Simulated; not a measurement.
# Te2Mo monolayer (2H): phonon inputs changed, part 2 of 2

Which inputs matter for the phonons of Te2Mo monolayer (2H), and which break the run?

DFT PBEsol, scalar-relativistic, plane waves, PAW.

So far, highest frequency on the path or at a solved wavevector (cm⁻¹): step 3 (the dispersion) 295.

### Step 4. Test: a smaller cell

The change under test: a smaller cell. A smaller cell should stiffen most modes. Against the base run the input also has a 2×2×1 q mesh, its own field response in place of the typed tensors and a cap on SCF iterations.

The program solves this slab on a cell height of its own, 30.7 Å, in place of the one typed.

The input, input.yaml:

```yaml
crystal:
  lattice:
    - [3.3164728151, 0.0, 0.0]
    - [-1.6582364076, 2.8721497089, 0.0]
    - [0.0, 0.0, 29.45]
  atoms:
    - { symbol: Mo, position: [0.3333333333, 0.6666666667, 0.3225806452] }
    - { symbol: Te, position: [0.6666666667, 0.3333333333, 0.3807550545] }
    - { symbol: Te, position: [0.6666666667, 0.3333333333, 0.2644062358] }
  periodic: [true, true, false]
kpoints:
  mp_grid: { grid: [12, 12, 1] }
hamiltonian:
  xc: pbesol
scf:
  occupations: { method: fixed }
  max_iter: 70
output:
  eigenvalues: true
phonons:
  method: dfpt
  dielectric: true
  qmesh: [2, 2, 1]
  temperatures: { t_max: 1000, t_step: 50 }
  qpath:
    path:
      - [0.0, 0.0, 0.0]
      - [0.5, 0.0, 0.0]
      - [0.33333333, 0.33333333, 0.0]
      - [0.0, 0.0, 0.0]
    npoints: 10
  isolated: true
```

Command:

```
$ dft run input.yaml --threads 8 --pin off --max-ram 14336MiB --backend cpu --events-out ev --progress --plain --runs-dir out
```

Numbers of over 12 decimals in the logs are rounded to 6 here.

Log:

```text
Warning: crystal.periodic: the lattice vector that does not repeat stood 0.000° off the slab's normal, 29.450 Å along it as the deck builds it. The run solves the slab on a vector along the normal, 30.653 Å long, with every atom where it was (on the deck's vector they left 26.02 Å outside them, and the widest stretch free of ions among them is 1.71 Å). A fractional position that the run reports is one of the run's ce [...]
[...]
crystal.periodic: the lattice vector that does not repeat stood 0.000° off the slab's normal, 29.450 Å along it as the deck builds it. The run solves the slab on a vector along the normal, 30.653 Å long, with every atom where it was (on the deck's vector they left 26.02 Å outside them, and the widest stretch free of ions among them is 1.71 Å). A fractional position that the run reports is one of the run's cell, which [...]
[...]
Crystal: 3 atoms, lattice volume = 291.982 Å³
Basis set: ecut = 420 eV, 5791 PW (Γ), exchange–correlation on 48×48×432 points (8 copies of the dense FFT grid, shifted against one another)
Bands: 28, of which v1, the nominal top of the filled ones, is band 23 counted from 1 (22 counted from 0)
Symmetry: 12 space group operations
k-points: 43 of 144 (irreducible under 2 space group operations, time reversal used)
[...]
SCF iter   1: F=—  HF=-18700.638280 eV  |F-HF|=—  |Δ(HF+E_count)|=         —  Δρ=3.04e-3  dr2=2.96e-2  ethr=1.77e-3  ⟨swp⟩=7.9  Hψ=6577  notcnv=0  defer=127
[...]
SCF iter  10: F=-18700.637177 eV  HF=-18700.637177 eV  |F-HF|=5.82e-11  |Δ(HF+E_count)|=  3.35e-10  Δρ=4.83e-8  dr2=1.83e-11  ethr=1.00e-12  ⟨swp⟩=28.6  Hψ=13435  notcnv=0
SCF 1 converged in 10 iterations: F = -18700.637177 eV  dr2 = 1.83e-11
[...]
Bands: 24, of which v1, the nominal top of the filled ones, is band 23 counted from 1 (22 counted from 0)
k-points: 42 of 144 (irreducible under 2 space group operations, time reversal used)
[...]
Eigensolver: Dense (42 Hₖ)
SCF iter   1: F=—  HF=-18700.625441 eV  |F-HF|=—  |Δ(HF+E_count)|=         —  Δρ=7.13e-5  dr2=2.98e-6  ethr=1.00e-1
[...]
SCF iter   5: F=-18700.625446 eV  HF=-18700.625446 eV  |F-HF|=4.81e-9  |Δ(HF+E_count)|=   1.20e-8  Δρ=9.66e-7  dr2=6.52e-9  ethr=2.35e-10
SCF 1 converged in 5 iterations: F = -18700.625446 eV  dr2 = 6.52e-9
[...]
SCF converged after 10 iterations
Free energy (F): -18700.637177 eV
[...]
Internal energy: -18700.637177 eV  (E = F + TS)
E sigma→0 (E₀):  -18700.637177 eV
Fermi energy:    -4.963395 eV
[...]
--- Band table (eV; the first three rows and the last of 43) ---
  k-point 0: bands = [... 19 lower, -6.9660, -5.9330, -5.9330, -5.8034, -0.9352 (-0.9352°), -0.9352 (-0.9352°), -0.5698, -0.4217, ... 1 higher]
  k-point 1: bands = [... 19 lower, -6.8554, -6.0885, -5.7910, -5.7854, -1.4328 (-1.4328°), -1.2227 (-1.2228°), -0.8340 (-0.8340°), -0.7348, ... 1 higher]
  k-point 2: bands = [... 19 lower, -6.5395, -6.4706, -5.8254, -5.7481, -2.4428, -2.1118, -1.4185 (-1.4185°), -0.6194, ... 1 higher]
  k-point 42: bands = [... 19 lower, -8.3183, -8.1272, -6.3777, -5.4110, -3.2874, -2.6299, -2.6193, -0.3597, ... 1 higher]
  ° read free of the cell's end (the report's vacuum.weakly_bound_levels)
[...]
ASR residual: 1.194e-4 → 0.000e0 eV/Å²; symmetrization residual: 1.072e-4 eV/Å²
[...]
ASR residual per site (eV/Å²): 1.19e-4 9.40e-5 9.01e-5
  Γ frequencies (cm⁻¹): 0.00 0.00 0.00 146.23 146.23 215.08 293.03 293.03 372.71
  ε∞ (high-frequency dielectric tensor):
        4.929398    -0.000000     0.000000
       -0.000000     4.929398     0.000000
        0.000000     0.000000     1.201712
[...]
9.584916    -0.000000     0.000000
       -0.000000     9.584916     0.000000
        0.000000     0.000000     0.492034
[...]
Born effective charges Z* (e; rows j = field, columns β = displacement):
    site 0:
        -3.83613    0.00000   -0.00000
         0.00000   -3.83613    0.00000
        -0.00000   -0.00000   -0.22418
    site 1:
         1.91806   -0.00000    0.00000
        -0.00000    1.91806    0.00000
         0.00000    0.00000    0.11209
    site 2:
         1.91806   -0.00000   -0.00000
        -0.00000    1.91806   -0.00000
        -0.00000   -0.00000    0.11209
  Z* charge neutrality: 1.012e-3 e pre-enforcement
  solved inside a basis spanned on kpoints, on 12×12×1 k-points, its susceptibility summed on 16×16×1: ε∞ is read to err by 2.0e-2, Z* by 1.8e-2 e (field_mesh: kpoints solves on kpoints); Z* is corrected for what the basis lacks
  optical modes at Γ without the LO–TO term, one row a degenerate level:
      ω (cm⁻¹)  modes    IR ((D/Å)²/amu)
        146.23      2             0.0000
        215.08      1             0.0000
        293.03      2             9.7374
        372.71      1             0.0166
--- Phonons (arbitrary-q DFPT): 2 irreducible q on the 2×2×1 mesh ---
[...]
interpolated dispersion: 31 rows × 9 modes
[...]
```

Run time: 1.8 min. Hardware: 8 threads of Arm Neoverse V2, shared host; peak memory 2 GiB; 14 min of CPU time.

The run finished. A setting was moved off its sound value on purpose, so it serves as a test and not as the result.

The fault put into the input: a cell 5 % too short on each side.

### Step 5. Test: Fermi-Dirac smearing 0.25 eV

The change under test: Fermi-Dirac smearing 0.25 eV. Smearing changes how the states near the Fermi level or the gap screen a displacement. Against the base run the input also has a 2×2×1 q mesh and no typed dielectric and Born tensors.

input.yaml, as its differences from that of step 4:

```diff
@@ -2,5 +2,5 @@
   lattice:
-    - [3.3164728151, 0.0, 0.0]
-    - [-1.6582364076, 2.8721497089, 0.0]
-    - [0.0, 0.0, 29.45]
+    - [3.4910240159, 0.0, 0.0]
+    - [-1.745512008, 3.023315483, 0.0]
+    - [0.0, 0.0, 31.0]
   atoms:
@@ -15,4 +15,3 @@
 scf:
-  occupations: { method: fixed }
-  max_iter: 70
+  occupations: { method: fermi_dirac, width: 0.25 }
 output:
@@ -21,3 +20,2 @@
   method: dfpt
-  dielectric: true
   qmesh: [2, 2, 1]
@@ -31,2 +29 @@
     npoints: 10
-  isolated: true
```

Log:

```text
[...]
band count auto-derived: 33 (N_el = 46.0; filled up to band 23; 28 by the electrons, moments and atoms)
[...]
Crystal: 3 atoms, lattice volume = 327.188 Å³
Basis set: ecut = 420 eV, 6373 PW (Γ), exchange–correlation on 48×48×432 points (8 copies of the dense FFT grid, shifted against one another)
Bands: 33, of which v1, the nominal top of the filled ones, is band 23 counted from 1 (22 counted from 0)
Symmetry: 12 space group operations
k-points: 19 of 144 (irreducible under 6 space group operations, time reversal used)
[...]
SCF iter   1: F=—  HF=-18701.298391 eV  |F-HF|=—  |Δ(HF+E_count)|=         —  Δρ=2.54e-3  dr2=1.05e-2  ethr=1.77e-3  ⟨swp⟩=15.4  Hψ=4759  notcnv=0
[...]
SCF iter  10: F=-18701.305561 eV  HF=-18701.305561 eV  |F-HF|=4.37e-11  |Δ(HF+E_count)|=  2.04e-10  Δρ=1.01e-8  dr2=3.13e-13  ethr=1.00e-12  ⟨swp⟩=17.4  Hψ=4459  notcnv=0
SCF 1 converged in 10 iterations: F = -18701.305561 eV  dr2 = 3.13e-13
[...]
SCF converged after 10 iterations
Free energy (F): -18701.305561 eV
[...]
Internal energy: -18701.170924 eV  (E = F + TS)
E sigma→0 (E₀):  -18701.238242 eV
Entropy (-TS):   -0.134636 eV (-44.879 meV/atom)
Fermi energy:    -4.384007 eV
[...]
--- Band table (eV; the first three rows and the last of 19) ---
  k-point 0: bands = [... 19 lower, -6.5723, -5.7633, -5.7633, -5.5000, -1.6682 (-1.6682°), -1.6682 (-1.6682°), -1.3713 (-1.3713°), -1.3713 (-1.3713°), ... 6 higher]
  k-point 1: bands = [... 19 lower, -6.4881, -5.8961, -5.6921, -5.5009, -2.0909, -1.9738, -1.5943 (-1.5943°), -1.5862 (-1.5862°), ... 6 higher]
  k-point 2: bands = [... 19 lower, -6.2493, -6.2221, -5.7580, -5.5634, -2.8964, -2.6406, -2.1032, -1.4101 (-1.4101°), ... 6 higher]
  k-point 18: bands = [... 19 lower, -7.9922, -7.8769, -6.7112, -4.9394, -3.7302, -3.0814, -2.2584, -0.6622, ... 6 higher]
  ° read free of the cell's end (the report's vacuum.weakly_bound_levels)
[...]
ASR residual: 6.848e-4 → 0.000e0 eV/Å²; symmetrization residual: 5.657e-5 eV/Å²
[...]
ASR residual per site (eV/Å²): 6.85e-4 9.45e-5 1.14e-4
  Γ frequencies (cm⁻¹): 0.00 0.00 0.00 116.92 116.92 170.09 235.16 235.16 289.38
--- Phonons (arbitrary-q DFPT): 2 irreducible q on the 2×2×1 mesh ---
[...]
interpolated dispersion: 31 rows × 9 modes
[...]
```

Wall time 98 s (8 threads); peak memory 2 GiB; 12 min of CPU time.

This step gave:

* gap on the k-mesh: 1.209 eV
* sum-rule residual before enforcement: 6.85e-4 eV/Å²
* highest frequency on the path or at a solved wavevector: 289.4 cm⁻¹
* mean frequency: 154.9 cm⁻¹
* highest optical mode at the zone centre (no LO-TO term): 289.4 cm⁻¹
* lowest optical zone-centre mode: 116.9 cm⁻¹
* lowest mode on the q mesh (acoustic modes at Γ apart): 75.21 cm⁻¹
* zero-point energy per atom: 28.81 meV
* heat capacity at 300 K: 23.61 J/(mol atoms K)
* vibrational entropy at 300 K: 36.21 J/(mol atoms K)
* edges of the widest gap between branches, on path and mesh: 170.1, 224.7 cm⁻¹

Frequencies (cm⁻¹) solved at each irreducible wavevector; negative means imaginary. Frequencies by wavevector, by row:

```tsv
q in reciprocal lattice units	star	mode 1	mode 2	mode 3	mode 4	mode 5	mode 6	mode 7	mode 8	mode 9
0 0 0	1	0	0	0	116.9	116.9	170.1	235.2	235.2	289.4
0 -0.5 0	3	75.2	89.6	103.4	131	151.2	161.5	230.4	235.1	258.3
```

Without the LO-TO term. Patterns of degenerate modes are one choice out of their space. The modes at Γ (shares of kinetic energy by element, %):

```tsv
mode	frequency (cm⁻¹)	symmetry	Mo %	Te %
1	0.0	acoustic	27	73
2	0.0	acoustic	27	73
3	0.0	acoustic	27	73
4	116.9	E''	0	100
5	116.9	E''	0	100
6	170.1	A1'	0	100
7	235.2	E'	73	27
8	235.2	E'	73	27
9	289.4	A2''	73	27
```

With Fermi-Dirac smearing 0.25 eV the modes at Γ move by up to 5.9 cm⁻¹.

### Step 6. Test: a typed displacement of 0.01 Å

The change under test: a typed displacement of 0.01 Å. A short step drowns in force noise and a long one picks up anharmonic terms. Against the base run the input also has finite displacements, to which this key belongs, in place of linear response, in a 2×2×1 supercell and no typed dielectric and Born tensors.

input.yaml, as its differences from that of step 5:

```diff
@@ -15,3 +15,3 @@
 scf:
-  occupations: { method: fermi_dirac, width: 0.25 }
+  occupations: { method: fixed }
 output:
@@ -19,4 +19,4 @@
 phonons:
-  method: dfpt
-  qmesh: [2, 2, 1]
+  method: fd
+  supercell: [2, 2, 1]
   temperatures: { t_max: 1000, t_step: 50 }
@@ -29 +29,2 @@
     npoints: 10
+  amplitude: 0.01
```

Log:

```text
[...]
Crystal: 12 atoms, lattice volume = 1308.754 Å³
Basis set: ecut = 420 eV, 25633 PW (Γ), exchange–correlation on 96×96×432 points (8 copies of the dense FFT grid, shifted against one another)
Bands: 111, of which v1, the nominal top of the filled ones, is band 92 counted from 1 (91 counted from 0)
Symmetry: 48 space group operations
k-points: 7 of 36 (time reversal used)
[...]
SCF iter   1: F=—  HF=-74805.106054 eV  |F-HF|=—  |Δ(HF+E_count)|=         —  Δρ=1.22e-7  dr2=1.60e-10  ethr=5.43e-12  ⟨swp⟩=3.0  Hψ=1810  notcnv=0
[...]
SCF iter   2: F=-74805.106054 eV  HF=-74805.106054 eV  |F-HF|=1.48e-9  |Δ(HF+E_count)|=   2.94e-9  Δρ=6.42e-8  dr2=8.98e-11  ethr=1.00e-12  ⟨swp⟩=6.0  Hψ=2568  notcnv=0
SCF 1 converged in 2 iterations: F = -74805.106054 eV  dr2 = 8.98e-11
[...]
Symmetry: 2 space group operations
k-points: 13 of 36 (time reversal used)
iter 1 solved again at ethr=1.16e-7 eV; its pass at ethr=3.10e-3 eV (dr2=2.13e-4 eV) is discarded
[...]
SCF iter  13: F=-74805.105556 eV  HF=-74805.105556 eV  |F-HF|=8.73e-11  |Δ(HF+E_count)|=  1.46e-10  Δρ=1.73e-8  dr2=5.15e-12  ethr=1.00e-12  ⟨swp⟩=6.2  Hψ=5269  notcnv=0
SCF 2 converged in 13 iterations: F = -74805.105556 eV  dr2 = 5.15e-12
[...]
SCF iter   7: F=-74805.105559 eV  HF=-74805.105559 eV  |F-HF|=8.73e-11  |Δ(HF+E_count)|=  1.16e-10  Δρ=4.11e-8  dr2=7.89e-11  ethr=1.00e-12  ⟨swp⟩=5.4  Hψ=6079  notcnv=0
SCF 3 converged in 7 iterations: F = -74805.105559 eV  dr2 = 7.89e-11
[...]
SCF iter  13: F=-74805.105188 eV  HF=-74805.105188 eV  |F-HF|=0.00e0  |Δ(HF+E_count)|=  2.47e-10  Δρ=2.75e-8  dr2=1.36e-11  ethr=1.00e-12  ⟨swp⟩=4.1  Hψ=4656  notcnv=0
SCF 4 converged in 13 iterations: F = -74805.105188 eV  dr2 = 1.36e-11
[...]
SCF iter   7: F=-74805.105191 eV  HF=-74805.105191 eV  |F-HF|=2.91e-10  |Δ(HF+E_count)|=  5.82e-11  Δρ=4.05e-8  dr2=5.78e-11  ethr=1.00e-12  ⟨swp⟩=5.8  Hψ=6184  notcnv=0
SCF 5 converged in 7 iterations: F = -74805.105191 eV  dr2 = 5.78e-11
SCF converged after 2 iterations
Free energy (F): -74805.106054 eV
[...]
Internal energy: -74805.106054 eV  (E = F + TS)
E sigma→0 (E₀):  -74805.106054 eV
Fermi energy:    -4.926751 eV
[...]
--- Forces (eV/Å), atoms counted from 1 ---
  atom   1  Mo    -0.00000000    -0.00000000     0.00000000
  atom   2  Te    -0.00000000    -0.00000000    -0.00030159
  atom   3  Te    -0.00000000     0.00000000     0.00030159
  atom   4  Mo    -0.00000000    -0.00000000    -0.00000000
  atom   5  Te    -0.00000000    -0.00000000    -0.00030159
  atom   6  Te    -0.00000000    -0.00000000     0.00030159
  atom   7  Mo    -0.00000000    -0.00000000     0.00000000
  atom   8  Te     0.00000000    -0.00000000    -0.00030159
  atom   9  Te     0.00000000    -0.00000000     0.00030159
  atom  10  Mo    -0.00000000    -0.00000000     0.00000000
  atom  11  Te    -0.00000000     0.00000000    -0.00030159
  atom  12  Te    -0.00000000    -0.00000000     0.00030159
  max |Σ_I F_I| component: 3.77e-17 eV/Å
--- Band table (eV; the first three rows and the last of 7) ---
  k-point 0: bands = [... 88 lower, -5.4935, -5.1230, -5.1230, -5.1230, -3.3916, -3.3916, -3.3916, -3.0899, ... 15 higher]
  k-point 1: bands = [... 88 lower, -5.4943, -5.2274, -5.1513, -5.1513, -3.3655, -3.3655, -3.3168, -3.2321, ... 15 higher]
  k-point 2: bands = [... 88 lower, -5.5561, -5.5133, -5.2088, -5.2088, -3.4246, -3.4054, -3.4054, -3.0666, ... 15 higher]
  k-point 6: bands = [... 88 lower, -5.4862, -5.4862, -5.4862, -4.9268, -3.7237, -3.6130, -3.6130, -3.6130, ... 15 higher]
  ° read free of the cell's end (the report's vacuum.weakly_bound_levels)
--- Phonons: 4 displaced members + reference (amplitude 0.01 Å, Σ member SCF iterations 40) ---
  symmetry images taken by strict's conditions (phonons.symmetry_images: auto; settled by no image being taken that strict refuses)
  ASR residual: 9.191e-4 → 0.000e0 eV/Å²; symmetrization residual: 1.481e-4 eV/Å²
  largest component of a force at the reference: 3.0e-4 eV/Å
  ASR residual per site (eV/Å²): 9.19e-4 3.22e-4 3.22e-4
  Γ frequencies (cm⁻¹): 0.00 0.00 0.00 118.19 118.19 173.34 238.21 238.21 295.29
[...]
```

The job ended after 1.7 min (8 threads; peak memory 5.3 GiB).

Numbers from this step:

- gap on the k-mesh: 1.203 eV
- atoms in the supercell: 12
- sum-rule residual before enforcement: 9.19e-4 eV/Å²
- highest frequency on the path or at a solved wavevector: 295.3 cm⁻¹
- mean frequency: 158.7 cm⁻¹
- highest optical mode at the zone centre (no LO-TO term): 295.3 cm⁻¹
- lowest optical zone-centre mode: 118.2 cm⁻¹
- zero-point energy per atom: 29.52 meV
- heat capacity at 300 K: 23.55 J/(mol atoms K)
- vibrational entropy at 300 K: 35.57 J/(mol atoms K)

Without the LO-TO term. Patterns of degenerate modes are one choice out of their space. The modes at Γ (shares of kinetic energy by element, %):

```tsv
mode	frequency (cm⁻¹)	symmetry	Mo %	Te %
1	0.0	acoustic	27	73
2	0.0	acoustic	27	73
3	0.0	acoustic	27	73
4	118.2	E''	0	100
5	118.2	E''	0	100
6	173.3	A1'	0	100
7	238.2	E'	73	27
8	238.2	E'	73	27
9	295.3	A2''	73	27
```

With finite displacements and a typed displacement of 0.01 Å in place of linear response, the modes at Γ move by less than 0.1 cm⁻¹.

### Step 7. What came out

```yaml
highest_optical_mode_at_the_zone_centre_no_lo_to_term_base: 295 cm⁻¹
lowest_optical_zone_centre_mode_base: 118 cm⁻¹
highest_optical_mode_at_the_zone_centre_no_lo_to_term_fermi_dirac_smearing_0p25_ev: 289 cm⁻¹
lowest_optical_zone_centre_mode_fermi_dirac_smearing_0p25_ev: 117 cm⁻¹
highest_optical_mode_at_the_zone_centre_no_lo_to_term_a_typed_displacement_of_0p01_a: 295 cm⁻¹
lowest_optical_zone_centre_mode_a_typed_displacement_of_0p01_a: 118 cm⁻¹
```

**Reading.** Of the tests that ran, the largest move (77.4 cm⁻¹) comes with a smaller cell. With a smaller cell the modes at Γ move by up to 77.4 cm⁻¹, and the result is not to be trusted. With Fermi-Dirac smearing 0.25 eV the modes at Γ move by up to 5.9 cm⁻¹. With finite displacements and a typed displacement of 0.01 Å in place of linear response, the modes at Γ move by less than 0.1 cm⁻¹. In a sheet or slab the interpolated bending branch near Γ is rough, since the rotational sum rule isn't imposed. Dielectric tensors refer to the cell with its vacuum. Spin-orbit coupling is left out, which can matter for the heavy elements here. The starting cell was built on a prototype and not taken from a measurement. These are harmonic frequencies at zero temperature: anharmonic shifts, linewidths and thermal expansion are left out.

[Logs are printed without paths, hosts, clocks, repeated set-up lines and the standing remarks that a program may print on its own settings, such as how far it seeks lower states.]

[Hosts, paths, dates, database ids (printed as entryN), source tags and the programs' standing remarks are cut or masked in the printed files.]
